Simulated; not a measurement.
# KYTeSe (built on the sites of a database entry of KYTe2): phonon inputs changed

Aim: a phonon run on KYTeSe (built on the sites of a database entry of KYTe2) at the usual settings, then tests of other inputs against it.

Program: an electronic-structure code. Level of theory: DFT PBEsol, scalar-relativistic, plane waves, norm-conserving pseudopotentials. Results are calculated unless marked as measured.

This is a report of a sequence of runs, with most program output left out.

The structure was built from a prototype and need not be the compound's stable phase.

In doubt: the program warns that the response may not be converged on this k-mesh (step 2), which bears on the force constants and all frequencies.

## 1. The starting structure

It takes space group R3m (No. 160, trigonal). The conventional cell has a = 4.275 Å, b = 4.275 Å, c = 23.535 Å, α = 90.00°, β = 90.00°, γ = 120.00°. K has 3 Se at 3.30 Å and 3 Te at 3.43 Å nearest. Nearest to Y lie 3 Se at 2.88 Å and 3 Te at 3.05 Å. Se has 3 Y at 2.88 Å and 3 K at 3.30 Å nearest. Te has 3 Y at 3.05 Å and 3 K at 3.43 Å nearest. Farther neighbours and most contacts between anions are not listed.

Structure file:

```cif
data_structure
_symmetry_space_group_name_H-M 'P 1'
_symmetry_Int_Tables_number 1
_cell_length_a 8.2242
_cell_length_b 8.2242
_cell_length_c 8.2242
_cell_angle_alpha 30.132
_cell_angle_beta 30.132
_cell_angle_gamma 30.132
_cell_volume 124.19
loop_
_atom_site_label
_atom_site_type_symbol
_atom_site_fract_x
_atom_site_fract_y
_atom_site_fract_z
_atom_site_occupancy
K1 K 0.50460 0.50460 0.50460 1
Y2 Y 0.99412 0.99412 0.99412 1
Se3 Se 0.26448 0.26448 0.26448 1
Te4 Te 0.73680 0.73680 0.73680 1
```

## 2. Zone-centre response

The cell comes from relaxations at this level that are not shown. The zone centre is the only wavevector solved here; it holds the modes that light can see, as far as symmetry allows. The response to a homogeneous field gives the Born charges and the dielectric tensor.

input.yaml

```yaml
crystal:
  lattice:
    - [2.1377149897, 1.2342103248, 7.8450330749]
    - [-2.1377149897, 1.2342103248, 7.8450330749]
    - [0.0, -2.4684206495, 7.8450330749]
  atoms:
    - { symbol: K, position: [0.5046005657, 0.5046005657, 0.5046005657] }
    - { symbol: "Y", position: [-0.0058783092, -0.0058783092, -0.0058783092] }
    - { symbol: Se, position: [0.264481193, 0.264481193, 0.264481193] }
    - { symbol: Te, position: [0.7367965504, 0.7367965504, 0.7367965504] }
kpoints:
  mp_grid: { grid: [6, 6, 6] }
hamiltonian:
  xc: pbesol
  pseudopotentials: { kind: nc }
scf:
  occupations: { method: fixed }
output:
  eigenvalues: true
phonons:
  method: dfpt
  dielectric: true
  rigid_motions: translations
```

Started as:

```console
> dft run input.yaml --threads 8 --pin off --max-ram 14336MiB --backend cpu --events-out ev --progress --plain --runs-dir out
```

The job ended after 5.3 min (8 threads of AMD EPYC 9R14 (Zen 4), shared host; peak memory 6.4 GiB; 39 min of CPU time).

This step gave:

```yaml
gap_on_the_k_mesh: 1.230 eV
volume_per_atom: 31.05 Å³
sum_rule_residual_before_enforcement: 5.43e-5 eV/Å²
miss_of_the_charge_sum_rule: 0.005739 e
estimated_error_of_the_dielectric_tensor: 0.03485
estimated_error_of_the_born_charges: 0.03201 e
point_group: 3m
highest_optical_mode_at_the_zone_centre_no_lo_to_term: 196.5 cm⁻¹
lowest_optical_zone_centre_mode: 96.79 cm⁻¹
mean_high_frequency_dielectric_constant: 6.438
largest_born_charge_third_of_the_trace: 3.453 e
mean_static_dielectric_constant: 13.13
top_of_the_zone_centre_spectrum_with_the_field: 210.3 cm⁻¹
```

Without the LO-TO term. Patterns of degenerate modes are one choice out of their space. The modes at Γ (shares of kinetic energy by element, %):

```csv
mode,frequency (cm⁻¹),symmetry,K %,Y %,Se %,Te %
1,0.0,acoustic,12,27,24,38
2,0.0,acoustic,12,27,24,38
3,0.0,acoustic,12,27,24,38
4,96.8,E,84,13,0,3
5,96.8,E,84,13,0,3
6,105.4,E,0,11,35,55
7,105.4,E,0,11,35,55
8,135.2,A1,69,0,0,30
9,138.3,A1,14,1,62,23
10,138.8,E,4,50,42,4
11,138.8,E,4,50,42,4
12,196.5,A1,5,72,14,9
```

Displacements in mode 4 (96.8 cm⁻¹), the largest set to 1:
```
K1   1.00 -0.01  0.00
Y2  -0.26  0.00  0.00
Se3 -0.04  0.00  0.00
Te4 -0.11  0.00  0.00
```

Displacements in mode 12 (196.5 cm⁻¹), the largest set to 1:
```
K1   0.00  0.00 -0.40
Y2   0.00  0.00  1.00
Se3  0.00  0.00 -0.47
Te4  0.00  0.00 -0.29
```

Before it was imposed, the acoustic sum rule was missed by 5.4e-5 eV/Å² and the charge sum rule by 0.0057 e. Small misses are needed for a sound result but don't prove that mesh and cutoff are converged. The lowest optical mode is real, 96.8 cm⁻¹.

The log warns of the k mesh: “the force constants stand on the 6×6×6 k-mesh, whose period is 11.04 times the interband length at k = (0.0000, 0.0000, 0.0000), direct gap 2.266 eV, under 14: take them and everything formed from them as unconverged”.

## 3. Test: Raman by displacements

The change under test: Raman by displacements. Against the base run the input also has a cap on SCF iterations.

input.yaml: that of step 2 with these lines changed.

```diff
@@ -17,2 +17,3 @@
   occupations: { method: fixed }
+  max_iter: 80
 output:
@@ -20,4 +21,6 @@
 phonons:
-  method: dfpt
+  method: fd
   dielectric: true
   rigid_motions: translations
+  supercell: [1, 1, 1]
+  raman: true
```

It took 0.03 s on 8 threads; peak memory 0.04 GiB.

The program refused the input before any cycle.

The program's message: “Error: invalid value for `phonons.raman`: set with method: fd — Raman tensors are formed of the response to a field inside a basis, which finite displacements do not solve; remove raman or use method: …”

The fault put into the input: Raman tensors asked of finite displacements.

## 4. Test: a typed displacement of 0.01 Å

The change under test: a typed displacement of 0.01 Å. A short step drowns in force noise and a long one picks up anharmonic terms. Against the base run the input also has finite displacements, to which this key belongs, in place of linear response, in the unit cell and no field response.

input.yaml: that of step 3 with these lines changed.

```diff
@@ -17,3 +17,2 @@
   occupations: { method: fixed }
-  max_iter: 80
 output:
@@ -22,5 +21,3 @@
   method: fd
-  dielectric: true
-  rigid_motions: translations
   supercell: [1, 1, 1]
-  raman: true
+  amplitude: 0.01
```

The job ended after 51 s (8 threads; peak memory 2.1 GiB; 6.5 min of CPU time).

Numbers from this step:

- sum-rule residual before enforcement: 5.64e-4 eV/Å²

Without the LO-TO term. Patterns of degenerate modes are one choice out of their space. The modes at Γ (shares of kinetic energy by element, %):

(Unchanged from step 2.)

With finite displacements and a typed displacement of 0.01 Å in place of linear response, the modes at Γ move by less than 0.1 cm⁻¹.

## 5. What came out

* highest optical mode at the zone centre (no LO-TO term), base: 197 cm⁻¹
* lowest optical zone-centre mode, base: 96.8 cm⁻¹
* highest optical mode at the zone centre (no LO-TO term), a typed displacement of 0.01 Å: 197 cm⁻¹
* lowest optical zone-centre mode, a typed displacement of 0.01 Å: 96.8 cm⁻¹

What this shows: With Raman by displacements the run was refused at the start: Raman tensors asked of finite displacements. With finite displacements and a typed displacement of 0.01 Å in place of linear response, the modes at Γ move by less than 0.1 cm⁻¹. With the field response the log warns that the k mesh is coarse for the force constants too, so the frequencies may not be converged. Spin-orbit coupling is left out, which can matter for the heavy elements here. The starting cell was built on a prototype and not taken from a measurement, so the phase need not exist. These are harmonic frequencies at zero temperature: anharmonic shifts, linewidths and thermal expansion are left out.

[Logs are printed without paths, hosts, clocks, repeated set-up lines and the standing remarks that a program may print on its own settings, such as how far it seeks lower states.]

[Hosts, paths, dates, database ids (printed as entryN), source tags and the programs' standing remarks are cut or masked in the printed files.]
